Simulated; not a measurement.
**SrHfO3 (model cell, started as cubic perovskite with Hf in the octahedra): a soft mode frozen in**

Aim: this structure of SrHfO3 (model cell, started as cubic perovskite with Hf in the octahedra) is to be tested for unstable modes, and one is followed downhill.

Program: an electronic-structure code. Level of theory: DFT PBEsol, scalar-relativistic, plane waves, PAW; PAW set soft_1. Results are calculated unless marked as measured.

The structure was built from a prototype and need not be the compound's stable phase.

## (1) Set-up

Symmetry: Pm-3m, No. 221, cubic system. Conventional cell: a = 4.106 Å, b = 4.106 Å, c = 4.106 Å, α = 90.00°, β = 90.00°, γ = 90.00°. Nearest to Sr lie 12 O at 2.90 Å. Nearest to Hf lie 6 O at 2.05 Å. Nearest to O lie 2 Hf at 2.05 Å and 4 Sr at 2.90 Å. Farther neighbours and most contacts between anions are not listed.

## (2) Phonons on a q mesh

The cell comes from relaxations at this level that are not shown. Stability and thermal properties need the whole zone. Linear response on a 4×4×4 q mesh gives force constants as far as a supercell of that size would, and the tensors from the zone-centre run are typed in so that the long-range dipole term is interpolated apart.

Contents of input.yaml:

```yaml
crystal:
  lattice:
    - [4.1062838629, 0.0, 0.0]
    - [0.0, 4.1062838629, 0.0]
    - [0.0, 0.0, 4.1062838629]
  atoms:
    - { symbol: Sr, position: [0.0, 0.0, 0.0] }
    - { symbol: Hf, position: [0.5, 0.5, 0.5] }
    - { symbol: O, position: [0.5, 0.5, 0.0] }
    - { symbol: O, position: [0.5, 0.0, 0.5] }
    - { symbol: O, position: [0.0, 0.5, 0.5] }
kpoints:
  mp_grid: { grid: [8, 8, 8] }
hamiltonian:
  xc: pbesol
  pseudopotentials: { kind: paw, paw: { folder: soft_1 }, xc_functional: pbe }
scf:
  occupations: { method: fixed }
output:
  eigenvalues: true
phonons:
  method: dfpt
  qmesh: [4, 4, 4]
  temperatures: { t_max: 1000, t_step: 50 }
  qpath:
    path:
      - [[0.0, 0.0, 0.0], [0.0, 0.5, 0.0], [0.5, 0.5, 0.0], [0.0, 0.0, 0.0], [0.5, 0.5, 0.5], [0.0, 0.5, 0.0]]
      - [[0.5, 0.5, 0.5], [0.5, 0.5, 0.0]]
    npoints: 10
  non_analytic_term:
    high_frequency_dielectric_tensor: [[4.4716, 0.0, 0.0], [0.0, 4.4716, 0.0], [0.0, 0.0, 4.4716]]
    born_effective_charges:
      - { species: Sr, tensor: [[2.5895, 0.0, 0.0], [0.0, 2.5895, 0.0], [0.0, 0.0, 2.5895]] }
      - { species: Hf, tensor: [[5.7673, 0.0, 0.0], [0.0, 5.7673, 0.0], [0.0, 0.0, 5.7673]] }
      - { species: O, tensor: [[-1.8567, 0.0, 0.0], [0.0, -1.8567, 0.0], [0.0, 0.0, -4.6434]] }
      - { species: O, tensor: [[-1.8567, 0.0, 0.0], [0.0, -4.6434, 0.0], [0.0, 0.0, -1.8567]] }
      - { species: O, tensor: [[-4.6434, 0.0, 0.0], [0.0, -1.8567, 0.0], [0.0, 0.0, -1.8567]] }
    source: "zone-centre run at this cell"
```

Started as:

```bash
> dft run input.yaml --threads 8 --pin off --max-ram 16384MiB --backend cpu --events-out ev --progress --plain --runs-dir out
```

Numbers of over 12 decimals in the logs are rounded to 6 here.

Output:

```text
Engine: dft, x86_64-unknown-linux-gnu
Pseudopotentials: kind: paw
Pseudopotential: Sr, paw, valence charge 10, recommended cutoff 420 eV (normal), soft_1/Sr.paw
Pseudopotential: Hf, paw, valence charge 26, recommended cutoff 420 eV (normal), soft_1/Hf.paw
Pseudopotential: O, paw, valence charge 6, recommended cutoff 420 eV (normal), soft_1/O.paw
Functional definition: PBEsol
  exchange = pbesol_x
  correlation = pbesol_c
Crystal: 5 atoms, lattice volume = 69.238 Å³
Basis set: ecut = 420 eV, 1357 PW (Γ), exchange–correlation on 60×60×60 points (8 copies of the dense FFT grid, shifted against one another)
Bands: 33, of which v1, the nominal top of the filled ones, is band 27 counted from 1 (26 counted from 0)
Symmetry: 48 space group operations
k-points: 35 of 512
Non-local potential: Sr, projectors of the file, l = 0: 3, l = 1: 2, l = 2: 2
Non-local potential: Hf, projectors of the file, l = 0: 3, l = 1: 2, l = 2: 2, l = 3: 3
Non-local potential: O, projectors of the file, l = 0: 2, l = 1: 2, l = 2: 1
PAW form: soft (Blöchl's): semilocal exchange-correlation on the pseudo side does not see the compensation charge
PAW frozen core: Sr, regenerated for the run's functional, and the local potential with it (the file was generated under x = pbe(κ = 0.804, μ = 0.219515), c = pbe(β = 0.066725))
PAW frozen core: Hf, regenerated for the run's functional, and the local potential with it (the file was generated under x = pbe(κ = 0.804, μ = 0.219515), c = pbe(β = 0.066725))
PAW frozen core: O, regenerated for the run's functional, and the local potential with it (the file was generated under x = pbe(κ = 0.804, μ = 0.219515), c = pbe(β = 0.066725))
PAW one-centre angular grid: Sr, 110 points (default); XC on 64 Gauss nodes
PAW one-centre angular grid: Hf, 590 points (default); XC on 64 Gauss nodes
PAW one-centre angular grid: O, 110 points (default); XC on 64 Gauss nodes
Initial density: superposition of atomic densities (chi_scale 0.1, normalization cell, long waves kept (reshape's long-wave potential 0.00 eV rms))
Initial wavefunctions: pseudopotential atomic-orbital guess
Functional: x = pbesol(κ = 0.804, μ = 0.123457), c = pbesol(β = 0.046)
SCF iter   1: F=—  HF=-20784.020234 eV  |F-HF|=—  |Δ(HF+E_count)|=         —  Δρ=9.19e-2  dr2=4.77e0  ethr=3.10e-3  ⟨swp⟩=5.1  Hψ=4333  notcnv=0  defer=110
preconditioner: auto → Resta (q_TF=auto, 2.618 Å⁻¹)  ε∞=4.7  [insulator: Δε(μ)=2.194 eV  Ē_g=15.450 eV  n_scr=18 (ndim 8)  ℏωp=29.6 eV  f_vac=0.000  ε∞_Penn≈4.7]
SCF iter   2: F=—  HF=-20782.961018 eV  |F-HF|=—  |Δ(HF+E_count)|=    1.06e0  Δρ=3.39e-2  dr2=6.99e-1  ethr=3.10e-3  ⟨swp⟩=2.8  Hψ=2571  notcnv=0  defer=108
SCF iter   3: F=—  HF=-20782.799198 eV  |F-HF|=—  |Δ(HF+E_count)|=   1.62e-1  Δρ=1.87e-2  dr2=2.09e-1  ethr=1.29e-3  ⟨swp⟩=2.0  Hψ=1750  notcnv=0  defer=119
SCF iter   4: F=—  HF=-20782.772933 eV  |F-HF|=—  |Δ(HF+E_count)|=   2.63e-2  Δρ=6.12e-3  dr2=1.36e-2  ethr=3.88e-4  ⟨swp⟩=3.0  Hψ=2195  notcnv=0  defer=127
SCF iter   5: F=—  HF=-20782.779738 eV  |F-HF|=—  |Δ(HF+E_count)|=   6.81e-3  Δρ=2.40e-3  dr2=3.41e-3  ethr=2.51e-5  ⟨swp⟩=2.0  Hψ=1945  notcnv=0  defer=134
SCF iter   6: F=—  HF=-20782.780306 eV  |F-HF|=—  |Δ(HF+E_count)|=   5.68e-4  Δρ=4.08e-4  dr2=1.17e-4  ethr=6.32e-6  ⟨swp⟩=2.2  Hψ=2124  notcnv=0  defer=134
SCF iter   7: F=—  HF=-20782.780468 eV  |F-HF|=—  |Δ(HF+E_count)|=   1.61e-4  Δρ=1.60e-4  dr2=1.91e-5  ethr=2.16e-7  ⟨swp⟩=2.0  Hψ=2046  notcnv=0  defer=119
SCF iter   8: F=—  HF=-20782.780490 eV  |F-HF|=—  |Δ(HF+E_count)|=   2.28e-5  Δρ=5.23e-5  dr2=2.21e-6  ethr=3.54e-8  ⟨swp⟩=2.0  Hψ=1972  notcnv=0  defer=87
SCF iter   9: F=—  HF=-20782.780491 eV  |F-HF|=—  |Δ(HF+E_count)|=   5.15e-7  Δρ=1.11e-5  dr2=1.12e-7  ethr=4.10e-9  ⟨swp⟩=2.3  Hψ=1942  notcnv=0  defer=73
SCF iter  10: F=—  HF=-20782.780491 eV  |F-HF|=—  |Δ(HF+E_count)|=   3.14e-9  Δρ=1.62e-6  dr2=1.33e-9  ethr=2.07e-10  ⟨swp⟩=2.2  Hψ=1883  notcnv=0  defer=73
SCF iter  11: F=—  HF=-20782.780491 eV  |F-HF|=—  |Δ(HF+E_count)|=  5.86e-10  Δρ=2.51e-7  dr2=3.14e-11  ethr=2.46e-12  ⟨swp⟩=2.2  Hψ=2046  notcnv=0  defer=73
SCF iter  12: F=-20782.780491 eV  HF=-20782.780491 eV  |F-HF|=3.64e-12  |Δ(HF+E_count)|=  3.27e-11  Δρ=9.94e-8  dr2=4.26e-12  ethr=1.00e-12  ⟨swp⟩=15.6  Hψ=7935  notcnv=0
SCF 1 converged in 12 iterations: F = -20782.780491 eV  dr2 = 4.26e-12
  greatest PAW one-centre occupation: 0.999 electrons in one spin orbital (limit 2), on the Hf atom at site 1 (counted from 0), in its partial waves of l = 0
NSCF: frozen V_eff on 35 k-points
NSCF: frozen V_eff on 125 k-points
DFPT response loops at q = (0, 0, 0) (fractional): preconditioner auto → none (the input reference at scf.mixing.eps_inf says where Resta's filter doesn't serve); β = 0.50; Broyden in place of MSR1
NSCF: frozen V_eff on 400 k-points
DFPT response loops at q = (0, 0, 0.25) (fractional): preconditioner auto → Resta (q_TF=auto, 2.618 Å⁻¹)  ε∞=4.0 (no band partly filled); β = 1.00, the filter's whole step (`scf.mixing.beta` (0.50) is not read by the response loops at its default; to damp them type it under 1.00, their step now; it binds the ground state too); Broyden in place of MSR1
NSCF: frozen V_eff on 250 k-points
DFPT response loops at q = (0, 0, -0.5) (fractional): mixed as the last ones told, above
NSCF: frozen V_eff on 640 k-points
DFPT response loops at q = (0, 0.25, 0.25) (fractional): mixed as the last ones told, above
NSCF: frozen V_eff on 400 k-points
DFPT response loops at q = (0, 0.25, -0.5) (fractional): mixed as the last ones told, above
NSCF: frozen V_eff on 250 k-points
DFPT response loops at q = (0, -0.5, -0.5) (fractional): mixed as the last ones told, above
NSCF: frozen V_eff on 1024 k-points
DFPT response loops at q = (0.25, 0.25, 0.25) (fractional): preconditioner auto → none (the input reference at scf.mixing.eps_inf says where Resta's filter doesn't serve); β = 0.50; Broyden in place of MSR1
NSCF: frozen V_eff on 640 k-points
DFPT response loops at q = (0.25, 0.25, -0.5) (fractional): preconditioner auto → Resta (q_TF=auto, 2.618 Å⁻¹)  ε∞=4.0 (no band partly filled); β = 1.00, the filter's whole step (`scf.mixing.beta` (0.50) is not read by the response loops at its default; to damp them type it under 1.00, their step now; it binds the ground state too); Broyden in place of MSR1
NSCF: frozen V_eff on 400 k-points
DFPT response loops at q = (0.25, -0.5, -0.5) (fractional): mixed as the last ones told, above
NSCF: frozen V_eff on 250 k-points
DFPT response loops at q = (-0.5, -0.5, -0.5) (fractional): preconditioner auto → none (the input reference at scf.mixing.eps_inf says where Resta's filter doesn't serve); β = 0.50; Broyden in place of MSR1
SCF converged after 12 iterations
Free energy (F): -20782.780491 eV
Harris-Foulkes:  -20782.780491 eV  (|F-HF|=3.64e-12)
Internal energy: -20782.780491 eV  (E = F + TS)
E sigma→0 (E₀):  -20782.780491 eV
Fermi energy:    10.345011 eV
--- Per-component energies (eV) ---
  E_band       = -152.105945
  E_kinetic    = 1145.111498
  E_local      = -9516.764070  (includes V_loc(G=0)·N_el)
  E_nonlocal   = 464.287195
  E_hartree    = 4341.767244
  E_xc         = -651.961655
  E_vxc        = -684.173440  (∫ρ·V_xc dr)
  E_paw        = -10692.053282  (= ΣΔE_a)
  E_vpaw       = -244.103981  (= ΣTr[D̂ρ^β])
  E_aug_tail   = 0.002306  (compensation charges beyond the density's cutoff)
  E_ewald      = -5874.660994
  E_core_change = 1.491268  (= ΣΔE_core)
  E_smearing   = -0.000000  (= −TS)
  E_closure    = -0.000000  (closes the sum)
  Σ components = -20782.780491   (vs F -20782.780491, Δ=0.00e0)
--- Band table (eV; the first three rows and the last of 35) ---
  k-point 0: bands = [... 23 lower, 9.3642, 10.1688, 10.1688, 10.1688, 14.0688, 14.0688, 14.0688, 14.9098, ... 2 higher]
  k-point 1: bands = [... 23 lower, 9.2507, 9.6536, 10.1140, 10.1140, 14.1370, 14.4582, 14.4582, 15.2569, ... 2 higher]
  k-point 2: bands = [... 23 lower, 8.8338, 9.0007, 10.0326, 10.0326, 14.3197, 15.3858, 15.3858, 15.9445, ... 2 higher]
  k-point 34: bands = [... 23 lower, 6.8128, 10.3450, 10.3450, 10.3450, 16.5496, 16.5496, 16.5496, 18.6046, ... 2 higher]
--- Phonons (Γ-DFPT): 4 representative perturbations + reference (Σ response iterations 12) ---
  ASR residual: 8.196e-5 → 0.000e0 eV/Å²; symmetrization residual: 2.238e-6 eV/Å²
  ASR residual per site (eV/Å²): 4.76e-5 2.72e-5 8.20e-5 8.20e-5 8.20e-5
  Γ frequencies (cm⁻¹): -58.74 -58.74 -58.74 0.00 0.00 0.00 120.15 120.15 120.15 179.47 179.47 179.47 587.68 587.68 587.68
--- Phonons (arbitrary-q DFPT): 10 irreducible q on the 4×4×4 mesh ---
  q = [0.0000, 0.0000, 0.0000] (star 1, of the zone-centre solve; hermiticity 2.46e-7, symmetrization 8.84e-13): -58.74 -58.74 -58.74 -0.00 0.00 0.00 120.15 120.15 120.15 179.47 179.47 179.47 587.68 587.68 587.68
  q = [0.0000, 0.0000, 0.2500] (star 6, 9 solved perturbations in 1560 linear systems a pass and spin channel, the states on 200 of 512 k-point pairs; hermiticity 2.08e-7, symmetrization 4.85e-13): -14.22 -14.22 51.58 51.58 114.11 144.64 149.16 153.07 153.07 201.88 201.88 360.90 583.82 583.82 777.64
  q = [0.0000, 0.0000, -0.5000] (star 3, 9 solved perturbations in 975 linear systems a pass and spin channel, the states on 125 of 512 k-point pairs; hermiticity 1.82e-7, symmetrization 1.22e-12): 46.17 46.17 64.77 64.77 144.50 156.89 156.89 170.93 176.88 240.47 240.47 372.11 579.62 579.62 798.23
  q = [0.0000, 0.2500, 0.2500] (star 12, 9 solved perturbations in 2460 linear systems a pass and spin channel, the states on 320 of 512 k-point pairs; hermiticity 1.10e-7, symmetrization 2.44e-13): -60.95 38.94 39.05 84.85 88.75 130.30 140.60 194.48 205.50 239.97 250.84 370.40 580.02 624.30 798.74
  q = [0.0000, 0.2500, -0.5000] (star 12, 15 solved perturbations on 200 of 512 k-point pairs; hermiticity 9.18e-8, symmetrization 4.68e-14): -85.77 43.05 55.93 61.66 96.89 134.42 171.40 200.84 241.11 259.02 286.45 379.30 575.87 631.05 818.37
  q = [0.0000, -0.5000, -0.5000] (star 3, 9 solved perturbations in 975 linear systems a pass and spin channel, the states on 125 of 512 k-point pairs; hermiticity 1.44e-7, symmetrization 2.59e-13): -163.57 -19.41 -19.41 63.97 104.61 166.96 166.96 241.82 241.82 301.89 301.89 386.78 571.78 649.77 838.42
  q = [0.2500, 0.2500, 0.2500] (star 8, 4 solved perturbations in 1376 linear systems a pass and spin channel, the states on 512 of 512 k-point pairs; hermiticity 4.54e-8, symmetrization 4.36e-13): -70.51 -39.10 -39.10 66.38 66.38 76.74 178.97 192.05 192.05 299.07 299.07 370.84 620.20 620.20 817.39
  q = [0.2500, 0.2500, -0.5000] (star 12, 9 solved perturbations in 2460 linear systems a pass and spin channel, the states on 320 of 512 k-point pairs; hermiticity 1.28e-7, symmetrization 2.84e-12): -108.27 -67.71 -17.48 57.97 59.78 80.58 182.17 186.06 238.74 314.86 327.49 375.25 616.02 632.65 835.18
  q = [0.2500, -0.5000, -0.5000] (star 6, 9 solved perturbations in 1560 linear systems a pass and spin channel, the states on 200 of 512 k-point pairs; hermiticity 1.24e-7, symmetrization 1.11e-13): -169.74 -93.22 -93.22 67.43 67.80 67.80 177.61 236.12 236.12 342.54 342.54 376.40 618.53 645.13 852.00
  q = [-0.5000, -0.5000, -0.5000] (star 1, 4 solved perturbations in 350 linear systems a pass and spin channel, the states on 125 of 512 k-point pairs; hermiticity 1.73e-7, symmetrization 6.30e-12): -175.82 -175.82 -175.82 68.28 68.28 68.28 230.32 230.32 230.32 365.51 365.51 365.51 640.43 640.43 866.04
  sum rule: each row above includes the acoustic sum rule's correction from the zone centre's row sums; it moved no ω² by more than (1.18 cm⁻¹)²
  mesh force constants: q→R imaginary residual 1.28e-18; ASR residual 8.196e-5 → 0.000e0 eV/Å²; symmetrization residual 2.132e-14 eV/Å²
  interpolated dispersion: 63 rows × 15 modes
  density of states and harmonic sums: on the 16×16×16 q-mesh, interpolated from the force constants of a 4×4×4 supercell (with the dipole–dipole term of supplied tensors)
  largest difference from the sums on the solved wave vectors: F 1.00e-1 eV, S 1.35e-4 and C_V 3.45e-5 eV/K
  zero-point energy: 0.239803 eV/cell   skipped modes (ω ≤ 0): 292, of them read as no rigid motion or as one in doubt: 289 (1.660e0 modes/cell left out, lowest -175.82 cm⁻¹)   left out of the sums: 1.11e-1 of the cell's modes: C_V's classical limit lies that fraction below 3 k_B per atom; for a crystal, a wire or a layer, F and S can be off by more, and a phonons.interpolated_qmesh denser along its periods is the remedy for the sampling
```

It took 11 min on 8 threads of Intel Xeon at 2.70GHz, shared host; peak memory 2.9 GiB.

In the SCF lines HF is the Harris–Foulkes energy and dr2 the Hartree energy of the density residual, in eV; the loop may stop once dr2 is under the threshold and the program's other checks hold. Hψ counts applications of the Hamiltonian.

This step gave:

```
gap on the k-mesh                                       : 3.724 eV
volume per atom                                         : 13.85 Å³
sum-rule residual before enforcement                    : 8.20e-5 eV/Å²
lowest frequency on the path                            : -175.8 cm⁻¹
point group                                             : m-3m
highest frequency on the path or at a solved wavevector : 866.0 cm⁻¹
highest optical mode at the zone centre (no LO-TO term) : 587.7 cm⁻¹
lowest optical zone-centre mode                         : -58.74 cm⁻¹
lowest mode on the q mesh (acoustic modes at Γ apart)   : -175.8 cm⁻¹
```

Frequencies (cm⁻¹) solved at each irreducible wavevector; negative means imaginary. Frequencies by wavevector, by row:

| q in reciprocal lattice units | star | mode 1 | mode 2 | mode 3 | mode 4 | mode 13 | mode 14 | mode 15 |
| --- | --- | --- | --- | --- | --- | --- | --- | --- |
| 0 0 0 | 1 | -58.7 | -58.7 | -58.7 | 0 | 587.7 | 587.7 | 587.7 |
| 0 0 0.25 | 6 | -14.2 | -14.2 | 51.6 | 51.6 | 583.8 | 583.8 | 777.6 |
| 0 0 -0.5 | 3 | 46.2 | 46.2 | 64.8 | 64.8 | 579.6 | 579.6 | 798.2 |
| 0 0.25 0.25 | 12 | -61 | 38.9 | 39 | 84.8 | 580 | 624.3 | 798.7 |
| 0 0.25 -0.5 | 12 | -85.8 | 43 | 55.9 | 61.7 | 575.9 | 631 | 818.4 |
| 0 -0.5 -0.5 | 3 | -163.6 | -19.4 | -19.4 | 64 | 571.8 | 649.8 | 838.4 |
| 0.25 0.25 0.25 | 8 | -70.5 | -39.1 | -39.1 | 66.4 | 620.2 | 620.2 | 817.4 |
| 0.25 0.25 -0.5 | 12 | -108.3 | -67.7 | -17.5 | 58 | 616 | 632.6 | 835.2 |
| 0.25 -0.5 -0.5 | 6 | -169.7 | -93.2 | -93.2 | 67.4 | 618.5 | 645.1 | 852 |
| -0.5 -0.5 -0.5 | 1 | -175.8 | -175.8 | -175.8 | 68.3 | 640.4 | 640.4 | 866 |

Interpolated from a 4×4×4 q mesh, with the LO-TO term (at Γ the limit along the path; where Γ stands inside the path, tables give the limit on arrival). The phonon branches at the labelled points (cm⁻¹):

| point | branch 1 | branch 2 | branch 3 | branch 4 | branch 12 | branch 13 | branch 14 | branch 15 |
| --- | --- | --- | --- | --- | --- | --- | --- | --- |
| Γ | -59 | -59 | 0 | 0 | 348 | 588 | 588 | 752 |
| halfway | -14 | -14 | 52 | 52 | 361 | 584 | 584 | 778 |
| X | 46 | 46 | 65 | 65 | 372 | 580 | 580 | 798 |
| halfway | -86 | 43 | 56 | 62 | 379 | 576 | 631 | 818 |
| M | -164 | -19 | -19 | 64 | 387 | 572 | 650 | 838 |
| halfway | -61 | 39 | 39 | 85 | 370 | 580 | 624 | 799 |
| Γ | -59 | -59 | 0 | 0 | 348 | 588 | 588 | 752 |
| halfway | -70 | -39 | -39 | 66 | 371 | 620 | 620 | 817 |
| R | -176 | -176 | -176 | 68 | 366 | 640 | 640 | 866 |
| halfway | -108 | -68 | -18 | 58 | 375 | 616 | 633 | 835 |
| X | 46 | 46 | 65 | 65 | 372 | 580 | 580 | 798 |
| jump to R | -176 | -176 | -176 | 68 | 366 | 640 | 640 | 866 |
| halfway | -170 | -93 | -93 | 67 | 376 | 618 | 645 | 852 |
| M | -164 | -19 | -19 | 64 | 387 | 572 | 650 | 838 |

Symmetry leaves 10 wavevectors to solve. The lowest mode among them, the acoustic zeros apart, lies at q = (-0.5, -0.5, -0.5) and is imaginary, 175.8i cm⁻¹, so the energy falls along it.

## (3) The mode frozen in, largest atomic shift 0 Å

The mode followed lies at q = (-0.5, -0.5, -0.5) with frequency 175.8i cm⁻¹ and is 3-fold degenerate, the softest among the wavevectors solved. At small amplitude the distorted cell has space group no. 74 by a symmetry search on the positions. The undistorted cell that holds it gives the zero of energy on the same k mesh.

System of this step: SrHfO3 (model cell, started as cubic perovskite with Hf in the octahedra). The structure is cubic, space group Pm-3m (No. 221). The conventional cell has a = 4.106 Å, b = 4.106 Å, c = 4.106 Å, α = 90.00°, β = 90.00°, γ = 90.00°. Nearest to Sr lie 12 O at 2.90 Å. Nearest to Hf lie 6 O at 2.05 Å. O has 2 Hf at 2.05 Å and 4 Sr at 2.90 Å nearest. Farther neighbours and most contacts between anions are not listed.

Contents of input.yaml:

```yaml
crystal:
  lattice:
    - [4.1062838629, 4.1062838629, 0.0]
    - [4.1062838629, 0.0, 4.1062838629]
    - [4.1062838629, 0.0, -4.1062838629]
  atoms:
    - { symbol: Sr, position: [0.0, 0.5, 0.5] }
    - { symbol: Sr, position: [0.0, 0.0, 0.0] }
    - { symbol: Hf, position: [0.5, 0.25, 0.75] }
    - { symbol: Hf, position: [0.5, 0.75, 0.25] }
    - { symbol: O, position: [0.5, 0.5, 0.5] }
    - { symbol: O, position: [0.5, 0.0, 0.0] }
    - { symbol: O, position: [0.0, 0.0, 0.5] }
    - { symbol: O, position: [0.0, 0.5, 0.0] }
    - { symbol: O, position: [0.5, 0.0, 0.5] }
    - { symbol: O, position: [0.5, 0.5, 0.0] }
kpoints:
  mp_grid: { grid: [6, 6, 6] }
hamiltonian:
  xc: pbesol
  pseudopotentials: { kind: paw, paw: { folder: soft_1 }, xc_functional: pbe }
scf:
  occupations: { method: gaussian, width: 0.02 }
output:
  forces: true
  stress: true
  eigenvalues: true
```

Output:

```text
[...]
Crystal: 10 atoms, lattice volume = 138.477 Å³
Basis set: ecut = 420 eV, 2733 PW (Γ), exchange–correlation on 80×80×80 points (8 copies of the dense FFT grid, shifted against one another)
Bands: 65, of which v1, the nominal top of the filled ones, is band 54 counted from 1 (53 counted from 0)
Symmetry: 96 space group operations
[...]
k-points: 16 of 216
[...]
k-point 0: bands = [... 50 lower, 10.1688, 10.3450, 10.3450, 10.3450, 14.0688, 14.0688, 14.0688, 14.9098, ... 5 higher]
  k-point 1: bands = [... 50 lower, 9.9441, 10.1776, 10.1776, 10.2719, 14.4147, 14.4306, 14.4306, 15.3646, ... 5 higher]
  k-point 2: bands = [... 50 lower, 9.5895, 9.8224, 9.8224, 10.0781, 15.1457, 15.1457, 15.3157, 16.2644, ... 5 higher]
  k-point 15: bands = [... 50 lower, 9.4233, 9.5665, 9.7881, 10.0774, 15.2339, 16.3554, 16.7054, 16.8808, ... 5 higher]
[key lines of the parts left out:]
SCF converged after 10 iterations
Free energy (F): -41565.561177 eV
Fermi energy:    12.206928 eV
P = ⅓ Tr σ = -0.0055 GPa (-0.055 kbar)
```

The job ended after 3.4 s (8 threads; peak memory 0.76 GiB; 18 s of CPU time).

This step gave:

* pressure: -0.005515 GPa
* energy from the undistorted cell: 0 meV/atom

At this level the gap is 3.72 eV on the k-mesh of the self-consistent run, which can miss the band edges.

[end of part 1 of 3]

[Logs are printed without paths, hosts, clocks, repeated set-up lines and the standing remarks that a program may print on its own settings, such as how far it seeks lower states.]

[Hosts, paths, dates, database ids (printed as entryN), source tags and the programs' standing remarks are cut or masked in the printed files.]
